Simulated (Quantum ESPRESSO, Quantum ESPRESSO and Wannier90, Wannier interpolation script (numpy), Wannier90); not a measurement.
# 1T TiI2 monolayer: anomalous Hall and Nernst conductivities from Wannier functions

Aim: the intrinsic anomalous Hall and Nernst conductivities of 1T TiI2 monolayer, and how far they are converged.

Program: Quantum ESPRESSO and Wannier90. Level of theory: PBE, plane waves, spinors with spin–orbit coupling; Wannier interpolation. Results are calculated unless marked as measured.

## 1. Starting point

The cell holds 3 atoms: 1 Ti and 2 I. Its edges and angles: a = 4.102 Å, b = 4.102 Å, c = 16.450 Å, α = 90.0°, β = 90.0°, γ = 120.0°. own sheet built from covalent radii, 13 A of vacuum; start for a relaxation. Vacuum lies along c.

 

## 2. Coarse relaxation

The built sheet is only a guess, so atoms and in-plane cell are relaxed first, cheaply: no spin–orbit coupling and a coarse mesh. The height of the cell is held.

relax.in reads:

```
&control
  calculation = 'vc-relax', prefix = 'w', outdir = './tmp', pseudo_dir = './pseudo', forc_conv_thr = 2e-03, etot_conv_thr = 1e-5, nstep = 45
/
&system
  ibrav = 0, nat = 3, ntyp = 2
  ecutwfc = 76
  occupations = 'smearing', smearing = 'fd', degauss = 0.003675
  nspin = 2
  starting_magnetization(1) = 0.125
/
&electrons
  conv_thr = 1e-09, mixing_beta = 0.4, electron_maxstep = 100
/
&ions
/
&cell
  cell_dofree = '2Dxy', press_conv_thr = 2.0
/
CELL_PARAMETERS angstrom
 4.1022800000 0.0000000000 0.0000000000
 -2.0511400000 3.5526790000 0.0000000000
 0.0000000000 0.0000000000 16.4500000000
ATOMIC_SPECIES
 Ti 1.0 Ti.upf
 I 1.0 I.upf
ATOMIC_POSITIONS crystal
 Ti 0.0000000000 0.0000000000 0.5000000000
 I 0.3333333300 0.6666666700 0.6048787300
 I 0.6666666700 0.3333333300 0.3951212700
K_POINTS automatic
 5 5 1 0 0 0
```

Run with:

```bash
> OMP_NUM_THREADS=1 mpirun -n 4 pw.x -nk 4 -in relax.in > relax.out
```

What it wrote:

```text
[excerpt: banner, timings and solver notes left out]
Program PWSCF v.7.5 starts
     bravais-lattice index     =            0
     lattice parameter (alat)  =       7.7522  a.u.
     unit-cell volume          =    1617.8706 (a.u.)^3
     number of atoms/cell      =            3
     number of atomic types    =            2
     number of electrons       =        26.00
     number of Kohn-Sham states=           17
[...]
Called by *egterg:
     Called by h_psi:
                                        0.00s GPU  (    1142 calls)
     General routines
     Parallel routines
=------------------------------------------------------------------------------=
   JOB DONE.
=------------------------------------------------------------------------------=
=------------------------------------------------------------------------------=
   JOB DONE.
=------------------------------------------------------------------------------=
[key lines of the parts left out:]
!    total energy              =    -170.60994399 Ry
total magnetization       =     2.00 Bohr mag/cell
the Fermi energy is     0.7386 ev
convergence has been achieved in  16 iterations
```

Run time: 3.6 min. Hardware: 4 MPI ranks of Arm Neoverse V1, shared host; 15 min of CPU time.

Over 7 geometries the lattice constant goes from 4.102 to 4.076 Å and the thickness between the outer atoms from 3.45 to 3.38 Å; the total force ends at 0.015 eV/Å.

## 3. Relaxation

A finer mesh and a tighter force limit finish the relaxation; a new start also renews the basis for the changed cell.

relax.in reads:

```
&control
  calculation = 'vc-relax', prefix = 'w', outdir = './tmp', pseudo_dir = './pseudo', forc_conv_thr = 4e-04, etot_conv_thr = 1e-5, nstep = 45
/
&system
  ibrav = 0, nat = 3, ntyp = 2
  ecutwfc = 76
  occupations = 'smearing', smearing = 'fd', degauss = 0.003675
  nspin = 2
  starting_magnetization(1) = 0.125
/
&electrons
  conv_thr = 1e-09, mixing_beta = 0.4, electron_maxstep = 100
/
&ions
/
&cell
  cell_dofree = '2Dxy', press_conv_thr = 0.5
/
CELL_PARAMETERS angstrom
 4.0757327957 0.0000000000 0.0000000000
 -2.0378663978 3.5296881401 0.0000000000
 0.0000000000 0.0000000000 16.4500000000
ATOMIC_SPECIES
 Ti 1.0 Ti.upf
 I 1.0 I.upf
ATOMIC_POSITIONS crystal
 Ti 0.0000000000 -0.0000000000 0.5000000000
 I 0.3333333333 0.6666666667 0.6028219596
 I 0.6666666667 0.3333333333 0.3971780404
K_POINTS automatic
 6 6 1 0 0 0
```

What it wrote:

```text
[excerpt: banner, timings and solver notes left out]
[banner, memory and clock lines left out]
     bravais-lattice index     =            0
     lattice parameter (alat)  =       7.7020  a.u.
     unit-cell volume          =    1596.9986 (a.u.)^3
     number of atoms/cell      =            3
     number of atomic types    =            2
     number of electrons       =        26.00
[...]
-0.00000265   0.00000000   0.00000000           -0.39        0.00        0.00
   0.00000000  -0.00000265   0.00000000            0.00       -0.39        0.00
   0.00000000   0.00000000  -0.00000071            0.00        0.00       -0.10
     XML data file, charge density, pseudopotentials, collected wavefunctions
                                        0.00s GPU  (     517 calls)
                                        0.00s GPU  (     517 calls)
[key lines of the parts left out:]
!    total energy              =    -170.60998348 Ry
total magnetization       =     2.00 Bohr mag/cell
the Fermi energy is     0.7357 ev
convergence has been achieved in  13 iterations
```

Wall time 91 s (4 MPI ranks).

Over 1 geometries the lattice constant goes from 4.076 to 4.076 Å and the thickness between the outer atoms from 3.38 to 3.38 Å; the total force ends at 0.0048 eV/Å.

## 4. Self-consistent run

Without spin–orbit coupling the anomalous Hall conductivity of a collinear magnet vanishes, so the run uses two-component states. It also sets the energy scale for the windows of the Wannier step. With the coupling on, the direction of the moments lowers the symmetry and decides which components may be finite.

Starting order: parallel moments, majority spin along (0.00, 0.00, 1.00).

scf.in reads:

```
&control
  calculation = 'scf', prefix = 'w', outdir = './tmp', pseudo_dir = './pseudo'
/
&system
  ibrav = 0, nat = 3, ntyp = 2
  ecutwfc = 71
  occupations = 'smearing', smearing = 'fd', degauss = 0.003675
  nbnd = 39
  noncolin = .true., lspinorb = .true.
  starting_magnetization(1) = 0.125, angle1(1) = 0.0000, angle2(1) = 0.0000
/
&electrons
  conv_thr = 1e-09, mixing_beta = 0.4, mixing_mode = 'plain', electron_maxstep = 100
/
CELL_PARAMETERS angstrom
 4.07573280 0.00000000 0.00000000
 -2.03786640 3.52968814 0.00000000
 0.00000000 0.00000000 16.45000000
ATOMIC_SPECIES
 Ti 1.0 Ti.upf
 I 1.0 I.upf
ATOMIC_POSITIONS crystal
 Ti 0.00000000 0.00000000 0.50000000
 I 0.33333333 0.66666667 0.60282196
 I 0.66666667 0.33333333 0.39717804
K_POINTS automatic
 6 6 1 0 0 0
```

Run with:

```bash
> OMP_NUM_THREADS=1 mpirun -n 4 pw.x -nk 4 -in scf.in > scf.out
```

What it wrote:

```text
[excerpt: banner, timings and solver notes left out]
[banner, memory and clock lines left out]
     bravais-lattice index     =            0
     lattice parameter (alat)  =       7.7020  a.u.
     unit-cell volume          =    1596.9986 (a.u.)^3
     number of atoms/cell      =            3
     number of atomic types    =            2
     number of electrons       =        26.00
     number of Kohn-Sham states=           39
     kinetic-energy cutoff     =      71.0000  Ry
     charge density cutoff     =     284.0000  Ry
     scf convergence threshold =      1.0E-09
     mixing beta               =       0.4000
     number of iterations used =            8  plain     mixing
     Exchange-correlation= PBE
                           (   1   4   3   4   0   0   0)
     Noncollinear calculation with spin-orbit
     celldm(1)=   7.702019  celldm(2)=   0.000000  celldm(3)=   0.000000
     celldm(4)=   0.000000  celldm(5)=   0.000000  celldm(6)=   0.000000
     crystal axes: (cart. coord. in units of alat)
               a(1) = (   1.000000   0.000000   0.000000 )
               a(2) = (  -0.500000   0.866025   0.000000 )
               a(3) = (   0.000000   0.000000   4.036084 )
     reciprocal axes: (cart. coord. in units 2 pi/alat)
               b(1) = (  1.000000  0.577350 -0.000000 )
               b(2) = (  0.000000  1.154701  0.000000 )
               b(3) = (  0.000000 -0.000000  0.247765 )
     PseudoPot. # 1 for Ti read from file:
     ./pseudo/Ti.upf
     Pseudo is Norm-conserving + core correction, Zval = 12.0
     Generated using ONCVPSP code by D. R. Hamann
     PseudoPot. # 2 for I  read from file:
     ./pseudo/I.upf
     Pseudo is Norm-conserving + core correction, Zval =  7.0
     Generated using ONCVPSP code by D. R. Hamann
     atomic species   valence    mass     pseudopotential
     Ti               12.00     1.00000     Ti( 1.00)
     I                 7.00     1.00000     I ( 1.00)
     12 Sym. Ops., with inversion, found
   Cartesian axes
     site n.     atom                  positions (alat units)
         1        Ti     tau(   1) = (   0.0000000   0.0000000   2.0180420  )
         2        I      tau(   2) = (  -0.0000000   0.5773503   2.4330401  )
         3        I      tau(   3) = (   0.5000000   0.2886751   1.6030439  )
     number of k points=     7  Fermi-Dirac smearing, width (Ry)=  0.0037
                       cart. coord. in units 2pi/alat
        k(    1) = (   0.0000000   0.0000000   0.0000000), wk =   0.0277778
[... cut ...]
     0.0999   0.4443   0.6516   1.7458   1.7729   2.0650   2.2316   2.2757
     2.4469   2.7296   3.7333   3.9412   4.4608   4.5702   4.6815
          k = 0.0000 0.3849 0.0000 ( 16110 PWs)   bands (ev):
   -57.2063 -55.6163 -33.7939 -33.6007 -33.3099 -32.0512 -31.9217 -31.6804
   -13.2517 -13.2345 -13.0084 -13.0058  -4.8418  -4.6352  -4.4608  -4.3613
    -3.5991  -3.5220  -2.9256  -2.8726  -2.6788  -2.6269  -2.2666  -2.2164
    -0.1378   0.7240   0.8919   1.3859   2.0742   2.1049   2.5359   2.5717
     2.8186   2.9416   3.7445   4.1510   4.3927   4.8339   5.1793
          k = 0.0000-0.5774 0.0000 ( 16152 PWs)   bands (ev):
   -57.2061 -55.6161 -33.7965 -33.5999 -33.3127 -32.0541 -31.9206 -31.6836
   -13.0071 -13.0046 -12.9800 -12.9790  -5.3406  -5.1010  -4.7279  -4.6055
    -3.2949  -3.2451  -3.2241  -3.1852  -2.7210  -2.6313  -2.5576  -2.5083
    -0.2380   0.8116   0.9341   1.2261   2.1537   2.4351   2.5774   2.7150
     3.1441   3.2650   3.4340   3.9238   3.9245   4.2318   5.2170
          k = 0.1667 0.2887 0.0000 ( 16122 PWs)   bands (ev):
   -57.2065 -55.6164 -33.7926 -33.6011 -33.3084 -32.0497 -31.9222 -31.6788
   -13.3483 -13.3260 -13.0404 -13.0385  -4.6297  -4.4632  -4.1892  -4.1480
    -3.5188  -3.4592  -3.0348  -2.9319  -2.7006  -2.6423  -2.2410  -2.2078
     0.2723   0.4231   0.8839   1.7816   1.9509   2.0093   2.0667   2.4516
     2.7345   2.7590   4.5645   4.7042   4.7948   4.8301   4.9979
          k = 0.1667 0.4811 0.0000 ( 16130 PWs)   bands (ev):
   -57.2061 -55.6161 -33.7964 -33.5999 -33.3128 -32.0540 -31.9206 -31.6836
   -13.0473 -13.0420 -12.9459 -12.9423  -5.0481  -4.8236  -4.6090  -4.4842
    -3.6141  -3.5179  -3.2838  -3.2041  -3.0371  -3.0036  -2.6763  -2.6448
     0.1954   0.7121   0.8830   1.7402   1.8679   2.3532   2.4074   2.5262
     2.9536   3.1289   4.0302   4.4972   4.7866   5.1580   5.4527
          k = 0.3333 0.5774 0.0000 ( 16062 PWs)   bands (ev):
   -57.2060 -55.6159 -33.7976 -33.5995 -33.3142 -32.0554 -31.9201 -31.6853
   -12.9288 -12.9271 -12.9262 -12.9245  -4.8005  -4.6566  -4.5953  -4.5179
    -4.1400  -3.9880  -3.6427  -3.5270  -3.0281  -2.9447  -2.9217  -2.8441
     0.5538   0.6812   0.7420   2.0459   2.0801   2.2134   2.4903   2.5364
     2.7884   2.8170   4.2771   4.8667   5.2926   5.3014   5.7444
     the Fermi energy is     0.7496 ev
!    total energy              =    -170.63009409 Ry
     estimated scf accuracy    <          9.5E-10 Ry
     smearing contrib. (-TS)   =      -0.00245247 Ry
     internal energy E=F+TS    =    -170.62764162 Ry
     The total energy is F=E-TS. E is the sum of the following terms:
     one-electron contribution =    -499.83537244 Ry
     hartree contribution      =     251.36737533 Ry
     xc contribution           =     -33.51805635 Ry
     ewald contribution        =     111.35841184 Ry
     total magnetization       =     0.00     0.00     2.00 Bohr mag/cell
     absolute magnetization    =     2.12 Bohr mag/cell
     convergence has been achieved in  13 iterations
     XML data file, charge density, pseudopotentials, collected wavefunctions
                                        0.00s GPU  (     152 calls)
                                        0.00s GPU  (     152 calls)
```

It took 94 s on 4 MPI ranks.

This step gave:

```yaml
fermi_energy: 0.7496 eV
magnetization: 0, 0, 2 μB
absolute_magnetization: 2.12 μB
```

Spin moment in the sphere by atom:

```csv
atom,x (μB),y (μB),z (μB),size
Ti1,0.00,0.00,1.61,1.61
I2,0.00,0.00,-0.01,0.01
I3,0.00,0.00,-0.01,0.01
```

The run ends ferromagnetic, in the typed pattern.

## 5. States along a path

A path that lies mostly off the mesh serves as the test of the interpolation.

bands.in reads:

```
&control
  calculation = 'bands', prefix = 'w', outdir = './tmp', pseudo_dir = './pseudo', verbosity = 'low'
/
&system
  ibrav = 0, nat = 3, ntyp = 2
  ecutwfc = 71
  occupations = 'smearing', smearing = 'fd', degauss = 0.003675
  nbnd = 39
  noncolin = .true., lspinorb = .true.
  starting_magnetization(1) = 0.125, angle1(1) = 0.0000, angle2(1) = 0.0000
/
&electrons
  conv_thr = 1e-09, mixing_beta = 0.4, mixing_mode = 'plain', electron_maxstep = 100, diago_full_acc = .true.
/
CELL_PARAMETERS angstrom
 4.07573280 0.00000000 0.00000000
 -2.03786640 3.52968814 0.00000000
 0.00000000 0.00000000 16.45000000
ATOMIC_SPECIES
 Ti 1.0 Ti.upf
 I 1.0 I.upf
ATOMIC_POSITIONS crystal
 Ti 0.00000000 0.00000000 0.50000000
 I 0.33333333 0.66666667 0.60282196
 I 0.66666667 0.33333333 0.39717804
K_POINTS crystal_b
4
 0.00000000 0.00000000 0.00000000 10
 0.50000000 -0.00000000 0.00000000 10
 0.33333333 0.33333333 0.00000000 10
 0.00000000 0.00000000 0.00000000 10
```

Run with:

```bash
> OMP_NUM_THREADS=1 mpirun -n 4 pw.x -nk 4 -in bands.in > bands.out
```

What it wrote:

```text
[excerpt: banner, timings and solver notes left out]
[banner, memory and clock lines left out]
     bravais-lattice index     =            0
     lattice parameter (alat)  =       7.7020  a.u.
     unit-cell volume          =    1596.9986 (a.u.)^3
     number of atoms/cell      =            3
     number of atomic types    =            2
     number of electrons       =        26.00
     number of Kohn-Sham states=           39
     kinetic-energy cutoff     =      71.0000  Ry
     charge density cutoff     =     284.0000  Ry
     Exchange-correlation= PBE
[...]
2.6583   2.8532   3.1370   3.3761   3.8935   4.2452   4.2522
          k = 0.0000 0.0000 0.0000 ( 16133 PWs)   bands (ev):
   -57.2065 -55.6165 -33.7856 -33.6026 -33.3007 -32.0419 -31.9243 -31.6701
   -13.7507 -13.7100 -13.2216 -13.2184  -4.9477  -4.7329  -3.0281  -2.9070
    -2.9040  -2.8835  -2.5497  -2.3285  -1.7532  -1.7505  -1.2615  -1.2496
     0.1663   0.1686   0.3720   1.9091   1.9388   1.9447   2.0328   2.2590
     2.7068   2.9197   3.0284   3.2737   3.6847   4.0626   4.2143
     XML data file, pseudopotentials, collected wavefunctions
                                        0.00s GPU  (     691 calls)
                                        0.00s GPU  (     691 calls)
```

Run time: 4.2 min. Hardware: 4 MPI ranks.

## 6. Non-self-consistent run

This interface needs every point of a uniform mesh, without symmetry, and many empty states for the outer window.

nscf.in reads:

```
&control
  calculation = 'nscf', prefix = 'w', outdir = './tmp', pseudo_dir = './pseudo', verbosity = 'low'
/
&system
  ibrav = 0, nat = 3, ntyp = 2
  ecutwfc = 71
  occupations = 'smearing', smearing = 'fd', degauss = 0.003675
  nbnd = 102
  noncolin = .true., lspinorb = .true.
  starting_magnetization(1) = 0.125, angle1(1) = 0.0000, angle2(1) = 0.0000
  nosym = .true., noinv = .true.
/
&electrons
  conv_thr = 1e-09, mixing_beta = 0.4, mixing_mode = 'plain', electron_maxstep = 100, diago_full_acc = .true.
/
CELL_PARAMETERS angstrom
 4.07573280 0.00000000 0.00000000
 -2.03786640 3.52968814 0.00000000
 0.00000000 0.00000000 16.45000000
ATOMIC_SPECIES
 Ti 1.0 Ti.upf
 I 1.0 I.upf
ATOMIC_POSITIONS crystal
 Ti 0.00000000 0.00000000 0.50000000
 I 0.33333333 0.66666667 0.60282196
 I 0.66666667 0.33333333 0.39717804
K_POINTS crystal
16
 0.0000000000 0.0000000000 0.0000000000 0.06250000
 0.0000000000 0.2500000000 0.0000000000 0.06250000
 0.0000000000 0.5000000000 0.0000000000 0.06250000
 ... (the rest of the uniform mesh)
```

Run with:

```bash
> OMP_NUM_THREADS=1 mpirun -n 4 pw.x -nk 4 -in nscf.in > nscf.out
```

What it wrote:

```text
[excerpt: banner, timings and solver notes left out]
[banner, memory and clock lines left out]
     bravais-lattice index     =            0
     lattice parameter (alat)  =       7.7020  a.u.
     unit-cell volume          =    1596.9986 (a.u.)^3
     number of atoms/cell      =            3
     number of atomic types    =            2
     number of electrons       =        26.00
     number of Kohn-Sham states=          102
     kinetic-energy cutoff     =      71.0000  Ry
     charge density cutoff     =     284.0000  Ry
[...]
10.4089  10.5016  10.6272  10.6904  10.8430  10.9554  11.0979  11.2666
    12.6925  12.7323  12.8582  13.0375  13.0967  13.1380  13.2005  13.3406
    13.6248  13.6796  13.8038  13.9017  14.2234  14.2955  14.4251  14.4340
    14.7696  14.7812  14.9085  14.9192  15.2392  15.3628  15.5041  15.7697
    16.0810  16.2669  16.4066  16.5100  17.7933  17.8745
     the Fermi energy is     0.7436 ev
     (compare with:     0.7496 eV, computed in scf)
     XML data file, pseudopotentials, collected wavefunctions
                                        0.00s GPU  (     313 calls)
                                        0.00s GPU  (     313 calls)
```

The job ended after 7.9 min (4 MPI ranks).

## 7. Overlaps, projections and spin matrices

Overlaps between neighbouring points give spreads and the position operator; the spin matrices serve the spin current.

pw2wan.in reads:

```
&inputpp
  outdir = './tmp', prefix = 'w', seedname = 'w'
  write_mmn = .true., write_amn = .true., write_spn = .true., spn_formatted = .true.
/
```

Run with:

```bash
> OMP_NUM_THREADS=1 mpirun -n 4 pw2wannier90.x -in pw2wan.in > pw2wannier90.out
```

What it wrote:

```text
[excerpt: banner, timings and solver notes left out]
[banner, memory and clock lines left out]
     Reading nscf_save data
     ./tmp/w.save/
     IMPORTANT: XC functional enforced from input :
     Exchange-correlation= PBE
                           (   1   4   3   4   0   0   0)
     Any further DFT definition will be discarded
     Please, verify this is what you really want
     Reading collected, re-writing distributed wavefunctions
      Spin CASE ( non-collinear )
  Wannier mode is: standalone
  -----------------
  *** Reading nnkp
  -----------------
[...]
0.000000    0.000000    2.018042  2  1  1    1.000000
[... cut ...]
  *** Compute  A projections
  Number of local k points =       16
  AMN calculated
  ---------------
  *** Compute  M
  ---------------
  Number of local k points =       16
  MMN calculated
  ------------------
  *** Compute  Spin
  ------------------
  Number of local k points =       16
  SPIN calculated
  *** Orbital terms are not computed
  *** SHC terms are not computed
  ----------------
  *** Write bands
  ----------------
  *** Plot info is not printed
  *** Parity info is not printed
  ------------
  *** Stop pp
  ------------
     Internal routines:
     Internal routines:
```

It took 53 s on 4 MPI ranks; 3.5 min of CPU time.

(Part 1 of 3 ends here.)

[Logs and program files are shortened in this print: banners, set-up blocks, solver, clock and traceback lines can be left out without a mark of their own.]

[Logs are printed without paths, hosts, clocks, repeated set-up lines and the standing remarks that a program may print on its own settings, such as how far it seeks lower states.]

[Hosts, paths, dates, database ids (printed as entryN), source tags and the programs' standing remarks are cut or masked in the printed files.]

[Where a cell is said to come from a database of computed structures, the database is the Materials Project.]

[Lattice constants of own cells that a recipe calls measured were typed without a cited source.]
